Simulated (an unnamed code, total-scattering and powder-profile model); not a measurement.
# Cr₂Ga: G(r) from the structure

Space group I4/mcm (no. 140), a = 5.7276 Å, c = 4.8496 Å.

```
site  atom       x       y    z
  4a    Ga       0       0  3/4
  8h    Cr  0.1250  0.3750  1/2
```

The structure is made up (other elements in a known structure type) and was relaxed with DFT (PBE) in that symmetry; it need not be stable.

G(r) = 4πr[ρ(r) − ρ₀] is calculated in real space: each pair gives a Gaussian of variance (Ui + Uj)(1 − δ₂/r² + Qbroad²r²) and weight bi bj/⟨b⟩², damped by exp(−(Qdamp r)²/2) and cut at Qmax. Settings: X-ray weights (bi = Z), Uiso Ga 0.0054, Cr 0.0058 Å², Qmax 18 Å⁻¹, Qdamp 0.04 Å⁻¹, Qbroad 0 Å⁻¹, δ₂ 2 Å², r up to 15.0 Å.

Q: Where are the maxima of G(r), and which pairs make the first ones?

| maximum (Å) | G (Å⁻²) | heaviest pairs near it |
| --- | --- | --- |
| 2.04 | -0.5 | Cr–Cr 2.024 Å, 1 per Cr on average |
| 2.56 | 6.9 | Ga–Cr 2.568 Å, 8 per Ga on average |
| 3.19 | 0.5 | Cr–Cr 3.160 to 3.202 Å, 6 per Cr on average |
| 3.87 | 2.0 | Ga–Cr 3.846 Å, 8 per Ga on average |
| 4.29 | 1.3 | Ga–Cr 4.284 Å, 8 per Ga on average |

Weights bi bj/⟨b⟩² an atom pair: Ga–Ga 1.39, Ga–Cr 1.07, Cr–Cr 0.83.

Further pairs under 3.3 Å, not among the heaviest above: Ga–Ga 2.425 Å, 2 per Ga; Cr–Cr 2.816 Å, 4 per Cr.

Maxima of clear prominence from the shortest distance on, r in Å (G in Å⁻²): 2.04 (-0.5), 2.56 (6.9), 3.19 (0.5), 3.87 (2.0), 4.29 (1.3), 4.74 (3.6), 5.14 (3.2), 5.69 (1.2), 6.37 (4.8), 7.07 (1.8), 7.55 (5.0), 8.23 (1.4), 8.67 (1.3), 9.41 (9.5), 10.15 (2.6), 11.18 (4.0), 11.59 (2.9), 12.47 (2.8), 13.21 (-0.6), 13.67 (3.7), 14.17 (1.8).

The run (unnamed code, cell relaxation, PBE, spin-polarised, Cr2Ga, 6 atoms, k-mesh 7×7×7, cutoff 420 eV) took 75 s on 4 threads of Arm Neoverse V2, shared host.

[Logs are printed without paths, hosts, clocks, repeated set-up lines and the standing remarks that a program may print on its own settings, such as how far it seeks lower states.]

[A formula made up here can match a known compound.]
